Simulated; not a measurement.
## Honeycomb GeSe bilayer (like faces together) in a perpendicular field

Wanted: the out-of-plane response of the honeycomb GeSe bilayer (like faces together). A positive field points along +c.

Calculated with an electronic-structure code; plane-wave DFT, PBE-D3(BJ), built-in PAW, in the first sound run; inputs show where later runs differ.

### 1. The structure

The cell holds 4 atoms: 2 Se and 2 Ge. Cell: a = 3.670 Å, b = 3.670 Å, c = 42.800 Å, α = 90.0°, β = 90.0°, γ = 120.0°. Regions: layer 1: honeycomb GeSe, 2 atoms (1 Se and 1 Ge); layer 2: honeycomb GeSe, 2 atoms (1 Se and 1 Ge). Vacuum lies along c.

### 2. Relaxing the slab

The starting cell is a guess, so the in-plane lattice and the atoms are relaxed first, with the slab cut off from its images along the normal.

File input.yaml:

```yaml
crystal:
  lattice:
    - [3.67, 0.0, 0.0]
    - [-1.835, 3.1783132319, 0.0]
    - [0.0, 0.0, 42.7999999979]
  atoms:
    - { symbol: Se, position: [0.6666666667, 0.3333333333, 0.4310747664] }
    - { symbol: Ge, position: [0.3333333333, 0.6666666667, 0.464953271] }
    - { symbol: Se, position: [0.0, 0.0, 0.5689252336] }
    - { symbol: Ge, position: [0.6666666667, 0.3333333333, 0.535046729] }
  periodic: [true, true, false]
kpoints:
  mp_grid: { grid: [12, 12, 1] }
hamiltonian:
  xc: pbe
  dispersion: d3bj
scf:
  occupations: { method: fermi_dirac, width: 0.05 }
  convergence: { dr2_threshold: 1.0e-09 }
relax:
  f_tol: 0.004
  max_steps: 90
  cell: {}
output:
  write_potential: true
  write_density: true
  volumetric_format: npy
```

On the command line:

```sh
> dft run input.yaml --threads 4 --pin off --max-ram 6144MiB --backend cpu --events-out ev --progress --plain --runs-dir out
```

Numbers of over 12 decimals in the logs are rounded to 6 here.

The program printed:

```text
Warning: relax.cell: scf.convergence.dr2_threshold = 1e-9 eV is looser than the 1.58221589417e-10 eV advised for a relaxation that steers and ends on the stress (1e-10 eV for each atom of the cell: 4, times the square of relax.cell.stress_2d_tol = 0.05 N/m over 15.9 Å (the atoms' height at the walk's start and 5 Å past either face), 3.145e-2 GPa, over a crystal's default 0.05). What an SCF threshold leaves in a stress goes as its square root, and in the free energy as the threshold itself, and one threshold admits the most on a small cell: [figures from the program's tests cut] Set scf.convergence.dr2_threshold to 1.58221589417e-10 eV or tighter. [rest of the remark cut]
Engine: dft, aarch64-unknown-linux-gnu
Pseudopotentials: kind: paw
Pseudopotential: Se, paw, valence charge 16, recommended cutoff 420 eV (normal), Se.paw
Pseudopotential: Ge, paw, valence charge 14, recommended cutoff 420 eV (normal), Ge.paw
Functional definition: PBE
  parameter kappa = 0.804
  parameter beta = 0.066725
  exchange = pbe_x(kappa = kappa, mu = beta*pi^2/3)
  correlation = pbe_c(beta = beta)
Crystal: 4 atoms, lattice volume = 499.237 Å³
Basis set: ecut = 420 eV, 9767 PW (Γ), exchange–correlation on 50×50×576 points (8 copies of the dense FFT grid, shifted against one another)
Bands: 36, of which v1, the nominal top of the filled ones, is band 30 counted from 1 (29 counted from 0)
Symmetry: 6 space group operations
Space group: P3m1 (ITA 156), of the structure as read, at distance tolerance 7.9e-5 Å
k-points: 19 of 144 (time reversal used)
Non-local potential: Se, projectors of the file, l = 0: 2, l = 1: 2, l = 2: 3, l = 3: 1
Non-local potential: Ge, projectors of the file, l = 0: 2, l = 1: 2, l = 2: 3, l = 3: 1
PAW form: soft (Blöchl's): semilocal exchange-correlation on the pseudo side does not see the compensation charge
PAW one-centre angular grid: Se, 590 points (default); XC on 64 Gauss nodes
PAW one-centre angular grid: Ge, 590 points (default); XC on 64 Gauss nodes
Initial density: superposition of atomic densities (neutral atoms: chi_scale 0, normalization atom), corrected by the library's trained network
Initial wavefunctions: pseudopotential atomic-orbital guess
Functional: x = pbe(κ = 0.804, μ = 0.219515), c = pbe(β = 0.066725)
SCF iter   1: F=—  HF=-19529.946155 eV  |F-HF|=—  |Δ(HF+E_count)|=         —  Δρ=7.71e-4  dr2=4.48e-3  ethr=1.77e-3  ⟨swp⟩=11.6  Hψ=3516  notcnv=0
preconditioner: auto → Resta (q_TF=auto, 1.917 Å⁻¹)  ε∞=1.7  [insulator: Δε(μ)=1.028 eV  Ē_g=8.906 eV  σ=0.050 eV  W_gap=1.00  n_scr=26 (ndim 8)  ℏωp=7.4 eV  f_vac=0.773  D(μ)=0.00/eV (n_scr^D=0)  ε∞_Penn≈1.7  vacuum switching on, ρ_ref=5.8e-3 e/Å³]
SCF iter   2: F=—  HF=-19529.943746 eV  |F-HF|=—  |Δ(HF+E_count)|=   2.41e-3  Δρ=4.63e-4  dr2=1.67e-3  ethr=7.47e-6  ⟨swp⟩=3.0  Hψ=1490  notcnv=0  defer=15
SCF iter   3: F=—  HF=-19529.944567 eV  |F-HF|=—  |Δ(HF+E_count)|=   8.21e-4  Δρ=2.95e-4  dr2=2.73e-3  ethr=2.79e-6  ⟨swp⟩=3.5  Hψ=1082  notcnv=0  defer=15
SCF iter   4: F=—  HF=-19529.944426 eV  |F-HF|=—  |Δ(HF+E_count)|=   1.41e-4  Δρ=1.01e-4  dr2=1.78e-4  ethr=2.79e-6  ⟨swp⟩=2.1  Hψ=749  notcnv=0  defer=15
SCF iter   5: F=—  HF=-19529.944525 eV  |F-HF|=—  |Δ(HF+E_count)|=   9.90e-5  Δρ=8.12e-5  dr2=4.52e-4  ethr=2.96e-7  ⟨swp⟩=3.1  Hψ=988  notcnv=0  defer=15  recentre
SCF iter   6: F=—  HF=-19529.944490 eV  |F-HF|=—  |Δ(HF+E_count)|=   3.53e-5  Δρ=3.45e-5  dr2=2.34e-5  ethr=2.96e-7  ⟨swp⟩=2.2  Hψ=747  notcnv=0  defer=15
SCF iter   7: F=—  HF=-19529.944524 eV  |F-HF|=—  |Δ(HF+E_count)|=   3.42e-5  Δρ=1.09e-5  dr2=6.91e-7  ethr=3.90e-8  ⟨swp⟩=2.1  Hψ=768  notcnv=0  defer=15
SCF iter   8: F=—  HF=-19529.944582 eV  |F-HF|=—  |Δ(HF+E_count)|=   5.80e-5  Δρ=3.65e-6  dr2=5.40e-8  ethr=1.15e-9  ⟨swp⟩=4.0  Hψ=1511  notcnv=0  defer=16
SCF iter   9: F=—  HF=-19529.944583 eV  |F-HF|=—  |Δ(HF+E_count)|=   8.25e-7  Δρ=9.58e-7  dr2=9.12e-9  ethr=9.01e-11  ⟨swp⟩=3.1  Hψ=1315  notcnv=0  defer=16
SCF iter  10: F=-19529.944583 eV  HF=-19529.944583 eV  |F-HF|=2.87e-8  |Δ(HF+E_count)|=   3.98e-9  Δρ=2.85e-7  dr2=3.79e-10  ethr=1.67e-12  ⟨swp⟩=9.5  Hψ=4985  notcnv=0
SCF 1 converged in 10 iterations: F = -19529.944583 eV  dr2 = 3.79e-10
  greatest PAW one-centre occupation: 1.000 electrons in one spin orbital (limit 2), on the Se atom at site 0 (counted from 0), in its partial waves of l = 2
relax step   1: F+E_penalty+E_count = -19529.94458263 eV  Δ(F+E_penalty+E_count) = +0.000e0 eV  max|allowed force component| = 2.126e-1 eV/Å  Δτ_max = 0.0000 Å  P = -0.325 N/m  Ω = 499.237 Å³  fix = [c, alpha, beta]  reactions: c +0.000 N/m  (10 SCF iters, accepted)
Crystal: 4 atoms, lattice volume = 499.077 Å³
Basis set: ecut = 420 eV, 9743 PW (Γ), exchange–correlation on 50×50×576 points (8 copies of the dense FFT grid, shifted against one another)
Initial density: handed on by an earlier stage of this run
Initial wavefunctions: those handed on with the density
iter 1 solved again at ethr=1.42e-4 eV; its pass at ethr=3.10e-3 eV (dr2=8.53e-2 eV) is discarded
SCF iter   1: F=—  HF=-19529.997322 eV  |F-HF|=—  |Δ(HF+E_count)|=         —  Δρ=4.66e-3  dr2=8.60e-2  ethr=1.42e-4  ⟨swp⟩=2.1  Hψ=3693  notcnv=0
preconditioner: auto → Resta (q_TF=auto, 1.917 Å⁻¹)  ε∞=1.7  [insulator: Δε(μ)=0.698 eV  Ē_g=9.041 eV  σ=0.050 eV  W_gap=1.00  n_scr=26 (ndim 8)  ℏωp=7.4 eV  f_vac=0.785  D(μ)=0.00/eV (n_scr^D=0)  ε∞_Penn≈1.7  vacuum switching on, ρ_ref=5.9e-3 e/Å³]
SCF iter   2: F=—  HF=-19529.999294 eV  |F-HF|=—  |Δ(HF+E_count)|=   1.97e-3  Δρ=2.45e-3  dr2=6.73e-2  ethr=1.42e-4  ⟨swp⟩=3.0  Hψ=1018  notcnv=0
SCF iter   3: F=—  HF=-19529.999521 eV  |F-HF|=—  |Δ(HF+E_count)|=   2.27e-4  Δρ=1.93e-3  dr2=7.93e-2  ethr=1.12e-4  ⟨swp⟩=3.8  Hψ=1108  notcnv=0
SCF iter   4: F=—  HF=-19529.998088 eV  |F-HF|=—  |Δ(HF+E_count)|=   1.43e-3  Δρ=1.03e-3  dr2=5.52e-2  ethr=1.12e-4  ⟨swp⟩=3.3  Hψ=1085  notcnv=0  defer=11
SCF iter   5: F=—  HF=-19529.994199 eV  |F-HF|=—  |Δ(HF+E_count)|=   3.89e-3  Δρ=3.12e-4  dr2=9.16e-4  ethr=9.20e-5  ⟨swp⟩=2.5  Hψ=906  notcnv=0  defer=14
SCF iter   6: F=—  HF=-19529.994109 eV  |F-HF|=—  |Δ(HF+E_count)|=   8.99e-5  Δρ=9.98e-5  dr2=8.46e-5  ethr=1.53e-6  ⟨swp⟩=2.6  Hψ=867  notcnv=0  defer=14
SCF iter   7: F=—  HF=-19529.994191 eV  |F-HF|=—  |Δ(HF+E_count)|=   8.20e-5  Δρ=2.11e-5  dr2=5.94e-6  ethr=1.41e-7  ⟨swp⟩=2.9  Hψ=953  notcnv=0  defer=14
SCF iter   8: F=—  HF=-19529.994188 eV  |F-HF|=—  |Δ(HF+E_count)|=   3.51e-6  Δρ=6.92e-6  dr2=4.50e-7  ethr=9.90e-9  ⟨swp⟩=3.1  Hψ=1107  notcnv=0  defer=14
[...]
SCF iter   6: F=—  HF=-19529.997786 eV  |F-HF|=—  |Δ(HF+E_count)|=   2.10e-5  Δρ=3.78e-5  dr2=8.56e-6  ethr=1.15e-7  ⟨swp⟩=3.4  Hψ=1321  notcnv=0  defer=9
SCF iter   7: F=—  HF=-19529.997787 eV  |F-HF|=—  |Δ(HF+E_count)|=   1.17e-6  Δρ=8.78e-6  dr2=6.81e-7  ethr=1.43e-8  ⟨swp⟩=2.6  Hψ=1124  notcnv=0  defer=9
SCF iter   8: F=—  HF=-19529.997841 eV  |F-HF|=—  |Δ(HF+E_count)|=   5.35e-5  Δρ=3.39e-6  dr2=5.19e-8  ethr=1.14e-9  ⟨swp⟩=3.3  Hψ=1164  notcnv=0  defer=9
SCF iter   9: F=—  HF=-19529.997841 eV  |F-HF|=—  |Δ(HF+E_count)|=   7.54e-8  Δρ=1.21e-6  dr2=6.57e-9  ethr=8.65e-11  ⟨swp⟩=3.1  Hψ=1196  notcnv=0  defer=9
SCF iter  10: F=-19529.997841 eV  HF=-19529.997841 eV  |F-HF|=1.35e-9  |Δ(HF+E_count)|=   1.41e-8  Δρ=2.86e-7  dr2=3.83e-10  ethr=1.67e-12  ⟨swp⟩=8.1  Hψ=4766  notcnv=0
SCF 3 converged in 10 iterations: F = -19529.997841 eV  dr2 = 3.83e-10
relax step   3: F+E_penalty+E_count = -19529.99784096 eV  Δ(F+E_penalty+E_count) = -3.599e-3 eV  max|allowed force component| = 2.161e-1 eV/Å  Δτ_max = 0.0990 Å  P = +0.774 N/m  Ω = 510.670 Å³  energy of the carried Pulay correction = -2.495e-4 eV  fix = [c, alpha, beta]  reactions: c +0.000 N/m  (10 SCF iters, accepted)
[...]
relax step   4: F+E_penalty+E_count = -19530.00162101 eV  Δ(F+E_penalty+E_count) = -3.780e-3 eV  max|allowed force component| = 1.570e-1 eV/Å  Δτ_max = 0.0546 Å  P = -0.162 N/m  Ω = 513.007 Å³  energy of the carried Pulay correction = -2.998e-4 eV  fix = [c, alpha, beta]  reactions: c -0.000 N/m  (11 SCF iters, accepted)
[...]
relax step   5: F+E_penalty+E_count = -19530.00463075 eV  Δ(F+E_penalty+E_count) = -3.010e-3 eV  max|allowed force component| = 1.911e-2 eV/Å  Δτ_max = 0.0223 Å  P = +0.029 N/m  Ω = 511.368 Å³  energy of the carried Pulay correction = -2.645e-4 eV  fix = [c, alpha, beta]  reactions: c +0.000 N/m  (9 SCF iters, accepted)
[...]
relax step   6: F+E_penalty+E_count = -19530.00467008 eV  Δ(F+E_penalty+E_count) = -3.932e-5 eV  max|allowed force component| = 2.862e-3 eV/Å  Δτ_max = 0.0035 Å  P = +0.001 N/m  Ω = 511.641 Å³  energy of the carried Pulay correction = -2.704e-4 eV  fix = [c, alpha, beta]  reactions: c +0.000 N/m  (8 SCF iters, accepted)
Initial wavefunctions: pseudopotential atomic-orbital guess (no wavefunctions were taken with the density)
iter 1 solved again at ethr=1.69e-7 eV; its pass at ethr=3.10e-3 eV (dr2=1.01e-4 eV) is discarded
SCF iter   1: F=—  HF=-19529.981529 eV  |F-HF|=—  |Δ(HF+E_count)|=         —  Δρ=3.48e-4  dr2=1.86e-5  ethr=1.69e-7  ⟨swp⟩=5.6  Hψ=5694  notcnv=0
preconditioner: auto → Resta (q_TF=auto, 1.909 Å⁻¹)  ε∞=1.7  [insulator: Δε(μ)=0.716 eV  Ē_g=9.000 eV  σ=0.050 eV  W_gap=1.00  n_scr=26 (ndim 8)  ℏωp=7.3 eV  f_vac=0.786  D(μ)=0.00/eV (n_scr^D=0)  ε∞_Penn≈1.7  vacuum switching on, ρ_ref=5.9e-3 e/Å³]
SCF iter   2: F=—  HF=-19529.996743 eV  |F-HF|=—  |Δ(HF+E_count)|=   1.52e-2  Δρ=1.75e-4  dr2=1.22e-5  ethr=3.10e-8  ⟨swp⟩=3.5  Hψ=1036  notcnv=0
SCF iter   3: F=—  HF=-19530.002407 eV  |F-HF|=—  |Δ(HF+E_count)|=   5.66e-3  Δρ=8.28e-5  dr2=3.35e-5  ethr=2.03e-8  ⟨swp⟩=3.2  Hψ=969  notcnv=0  recentre
SCF iter   4: F=—  HF=-19530.004117 eV  |F-HF|=—  |Δ(HF+E_count)|=   1.71e-3  Δρ=3.87e-5  dr2=1.43e-5  ethr=2.03e-8  ⟨swp⟩=2.8  Hψ=856  notcnv=0
SCF iter   5: F=—  HF=-19530.004462 eV  |F-HF|=—  |Δ(HF+E_count)|=   3.45e-4  Δρ=2.49e-5  dr2=9.11e-7  ethr=2.03e-8  ⟨swp⟩=1.9  Hψ=788  notcnv=0
SCF iter   6: F=—  HF=-19530.004915 eV  |F-HF|=—  |Δ(HF+E_count)|=   4.53e-4  Δρ=4.34e-6  dr2=5.15e-8  ethr=1.52e-9  ⟨swp⟩=3.0  Hψ=944  notcnv=0
SCF iter   7: F=—  HF=-19530.004944 eV  |F-HF|=—  |Δ(HF+E_count)|=   2.88e-5  Δρ=6.83e-7  dr2=2.35e-9  ethr=8.58e-11  ⟨swp⟩=2.8  Hψ=898  notcnv=0
SCF iter   8: F=-19530.004945 eV  HF=-19530.004944 eV  |F-HF|=1.05e-7  |Δ(HF+E_count)|=   5.76e-7  Δρ=1.86e-7  dr2=1.43e-10  ethr=1.67e-12  ⟨swp⟩=12.7  Hψ=4547  notcnv=0
SCF 7 converged in 8 iterations: F = -19530.004945 eV  dr2 = 1.43e-10
relax step   7: F+E_penalty+E_count = -19530.00494455 eV  Δ(F+E_penalty+E_count) = -2.745e-4 eV  max|allowed force component| = 2.944e-3 eV/Å  Δτ_max = 0.0000 Å  P = +0.001 N/m  Ω = 511.641 Å³  fix = [c, alpha, beta]  reactions: c +0.000 N/m  stress off target by 1.17e-3 N/m on what of the cell is left free  SCF on the basis re-selected at this cell (its energy is not comparable with the rows above)  (8 SCF iters)
basis re-selected at this cell: Δ(F+E_penalty+E_count) = -2.745e-4 eV, ΔP = +0.000 N/m vs the last step (what re-selecting the basis moved, of the pressure what is left beyond the Pulay correction that the steps carried, after the strain that the cell walked since its last selection, with what the two solves' SCF thresholds leave and, on support functions, any second-order correction that the steps lacked; it is no m [...]
WARN: The output density's exchange-correlation potential varies sharply where the density is thin. Do not read a vacuum level from v_tot or v_xc, or from such a field of the output density. On a cell that repeats whose density bears no net charge and no dipole along the vacuum's axis use v_es (v_loc + v_h of the components); under efield.dipole_correction with no amplitude use v_es + v_field, which holds any externa [...]
SCF converged after 8 iterations
Free energy (F): -19530.004945 eV
Harris-Foulkes:  -19530.004944 eV  (|F-HF|=1.05e-7)
Internal energy: -19530.004863 eV  (E = F + TS)
E sigma→0 (E₀):  -19530.004904 eV
Entropy (-TS):   -0.000081 eV (-0.020 meV/atom)
Fermi energy:    -4.550956 eV
--- Per-component energies (eV) ---
  E_band       = -1866.714982
  E_kinetic    = 454.618535
  E_local      = -232281.617825  (includes V_loc(G=0)·N_el)
  E_nonlocal   = -361.338777
  E_hartree    = 115408.887071
  E_xc         = -358.045667
  E_vxc        = -323.022577  (∫ρ·V_xc dr)
  E_paw        = -7854.236682  (= ΣΔE_a)
  E_vpaw       = -173.128716  (= ΣTr[D̂ρ^β])
  E_aug_tail   = -0.000573  (compensation charges beyond the density's cutoff)
  E_ewald      = 105462.753845
  E_disp       = -1.024791  (pairwise vdW)
  E_smearing   = -0.000081  (= −TS)
  E_closure    = -0.000000  (closes the sum)
  Σ components = -19530.004945   (vs F -19530.004945, Δ=0.00e0)
--- Forces (eV/Å), atoms counted from 1 ---
  atom   1  Se     0.00000000    -0.00000000     0.00294348
  atom   2  Ge     0.00000000    -0.00000000    -0.00255704
  atom   3  Se     0.00000000    -0.00000000    -0.00287723
  atom   4  Ge     0.00000000    -0.00000000     0.00249068
  max |Σ_I F_I| component: 1.16e-7 eV/Å
--- 2D stress c σ (N/m, compression-positive) ---
        0.001166      -0.000000      -0.000000
       -0.000000       0.001166      -0.000000
       -0.000000      -0.000000       0.000000
  P = ½ c Tr σ = 0.0012 N/m
--- Band table (eV; the first three rows and the last of 19) ---
  k-point 0: bands = [... 26 lower, -6.3807, -6.2133, -6.2133, -5.3360, -3.9618, -2.0343, -2.0343, -1.7057, ... 2 higher]
  k-point 1: bands = [... 26 lower, -6.8304, -6.5130, -6.3374, -5.0045, -3.4530, -2.3716, -1.9605, -1.6022, ... 2 higher]
  k-point 2: bands = [... 26 lower, -6.8324, -6.7374, -6.6381, -5.0204, -3.3073, -2.7224, -1.8418, -1.4493, ... 2 higher]
  k-point 18: bands = [... 26 lower, -8.4915, -8.0339, -7.3377, -6.8027, -3.9743, -3.2571, -1.9367, -0.7867, ... 2 higher]
  the weakly bound empty levels are not read free of the cell's end (no_gap_told)
--- Relaxed structure (6 steps of the walk, 6 accepted, 1 SCFs on fresh bases) ---
  F+E_penalty+E_count = -19530.00494455 eV   max|allowed force component| = 2.944e-3 eV/Å   (the final SCF, on the basis selected at the relaxed cell)
  cell:  # Å, volume = 511.6413 Å³
    - [3.715315, 0, 0]
    - [-1.857657, 3.217557, 0]
    - [0, 0, 42.7999999979]
  atoms:
    - { symbol: Se, position: [0.666667, 0.333333, 0.436772] }
    - { symbol: Ge, position: [0.333333, 0.666667, 0.470013] }
    - { symbol: Se, position: [1.734723475815249e-17, -9.251858538489117e-17, 0.563083] }
    - { symbol: Ge, position: [0.666667, 0.333333, 0.530133] }
```

Elapsed: 58 s, on 4 threads of Arm Neoverse V1, shared host; peak memory 0.93 GiB; 3.8 min of CPU time.

Step by step:

```csv
step,energy less that of the first step (eV),largest force component (eV/Å),volume (Å³)
1,0.0000,0.2126,499.24
2,-0.0497,0.0522,499.08
3,-0.0533,0.2161,510.67
4,-0.0570,0.1570,513.01
5,-0.0600,0.0191,511.37
6,-0.0601,0.0029,511.64
7*,-0.0604,0.0029,511.64
```

Relaxation steps marked * repeat the geometry before them on a plane-wave basis chosen anew for their cell, so energy and pressure can jump there.

Forces are held to the 6 operations that the run works with; a distortion that breaks them can't arise in this run.

```csv
cell as run,before,after,change
a (Å),3.670,3.715,+1.2 %
b (Å),3.670,3.715,+1.2 %
```

The atoms that moved most (Å, along periodic axes as changes of fractional coordinates times the final cell, across vacuum about the mean position):

```csv
atom,dx,dy,dz,length
Se3,0.000,0.000,-0.250,0.250
Se1,0.000,0.000,0.244,0.244
Ge2,0.000,0.000,0.217,0.217
Ge4,0.000,0.000,-0.210,0.210
```

Final coordinates:

```cif
data_structure
_symmetry_space_group_name_H-M 'P 1'
_symmetry_Int_Tables_number 1
_cell_length_a 3.7153
_cell_length_b 3.7153
_cell_length_c 42.8000
_cell_angle_alpha 90.000
_cell_angle_beta 90.000
_cell_angle_gamma 120.000
_cell_volume 511.64
loop_
_atom_site_label
_atom_site_type_symbol
_atom_site_fract_x
_atom_site_fract_y
_atom_site_fract_z
_atom_site_occupancy
Se1 Se 0.66667 0.33333 0.43677 1
Ge2 Ge 0.33333 0.66667 0.47001 1
Se3 Se 0.00000 0.00000 0.56308 1
Ge4 Ge 0.66667 0.33333 0.53013 1
```

The lattice constant a goes from 3.670 to 3.715 Å.

(Part 1 of 4 ends here.)

[Logs are printed without paths, hosts, clocks, repeated set-up lines and the standing remarks that a program may print on its own settings, such as how far it seeks lower states.]

[Hosts, paths, dates, database ids (printed as entryN), source tags and the programs' standing remarks are cut or masked in the printed files.]

[Maps of the electrostatic potential energy from the program leave out the sawtooth potential of an applied field or a dipole correction, so their vacuum need not be flat; planar profiles and work functions include it.]
